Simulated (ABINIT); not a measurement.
Records of electronic-structure calculations.

### TlBiS3 (Pm-3m): zone-centre phonons

Symmetry: Pm-3m, No. 221, cubic system. The conventional cell has a = 5.136 Å, b = 5.136 Å, c = 5.136 Å, α = 90.00°, β = 90.00°, γ = 90.00°. Nearest to Tl lie 12 S at 3.63 Å. Bi has 6 S at 2.57 Å nearest. Nearest to S lie 2 Bi at 2.57 Å. Farther neighbours and most contacts between anions are not listed.

```xyz
5
Lattice="5.1357 0.0000 0.0000 0.0000 5.1357 0.0000 0.0000 0.0000 5.1357" Properties=species:S:1:pos:R:3 pbc="T T T"
Tl    0.0000    0.0000    0.0000
Bi    2.5679    2.5679    2.5679
S     2.5679    2.5679    0.0000
S     2.5679    0.0000    2.5679
S     0.0000    2.5679    2.5679
```

- method: DFT LDA, scalar-relativistic, plane waves, HGH norm-conserving pseudopotentials
- program: ABINIT 10.8.3
- settings of one run: cutoff 24 Ha, 4×4×4 k-mesh, nonlocal form Legendre, Gaussian occupations, smearing width 0.01 Ha, q point (0, 0, 0), tolvrs 1.00e-10
- notes: The structure was built from a prototype and need not be the compound’s stable phase. The program’s warnings: Pseudopotential file pspxc: 1, not equal TO input ixc: 7 
. These are harmonic frequencies at zero temperature: anharmonic shifts and linewidths and thermal expansion are left out. Spin-orbit coupling is left out, which can matter for the heavy elements here. The HGH files keep few electrons and have no core correction, which is cheap but rough for Bi and Tl. In a metal the frequencies hang on the k mesh and the smearing, most of all near Kohn anomalies.
- space group after relaxation: Pm-3m
- volume per atom: 27.1 Å³
- highest optical zone-centre mode (no LO-TO term): 251.0 cm⁻¹
- lowest optical zone-centre mode: -114.8 cm⁻¹
- imaginary optical modes at the zone centre (no q mesh in this session): yes

At the LDA level the optical modes of TlBiS3 (Pm-3m) at the zone centre run from 115i to 251 cm⁻¹, so the structure is a saddle point, with 9 modes beyond 10i cm⁻¹ there. The base run prints -0.41 GPa, mostly the error of a finite basis; the relaxation, with a smoothed and higher cutoff, had brought the cell to rest.

Wall times in the study that this comes from, which may hold more runs than are used here (ABINIT, LDA, TlBiS3, 5 atoms, k-mesh 4×4×4), on shared hosts:

| run | cutoff | hardware | runs | wall time |
| --- | --- | --- | --- | --- |
| single point | 24 Ha | 4 MPI ranks of Arm Neoverse V2 | 2 | 8.8 to 13 s each |
| relax cell and atoms | 25 Ha | 4 MPI ranks of Arm Neoverse V2 | 1 | 38 s |
| relax cell and atoms | 31 Ha | 4 MPI ranks of Arm Neoverse V2 | 1 | 71 s |
| zone-centre linear response | 24 Ha | 4 MPI ranks of Arm Neoverse V2 | 1 | 90 s |
| zone-centre analysis | 24 Ha | 1 thread of Arm Neoverse V2 | 2 | 0.52 s each |

Each time is that of one step. Some steps read the files of earlier runs, which need not all be listed here.

[Host names and launcher messages were left out of these logs when they were recorded.]

[Logs are printed without paths, hosts, clocks, repeated set-up lines and the standing remarks that a program may print on its own settings, such as how far it seeks lower states.]

[Hosts, paths, dates, database ids (printed as entryN), source tags and the programs' standing remarks are cut or masked in the printed files.]
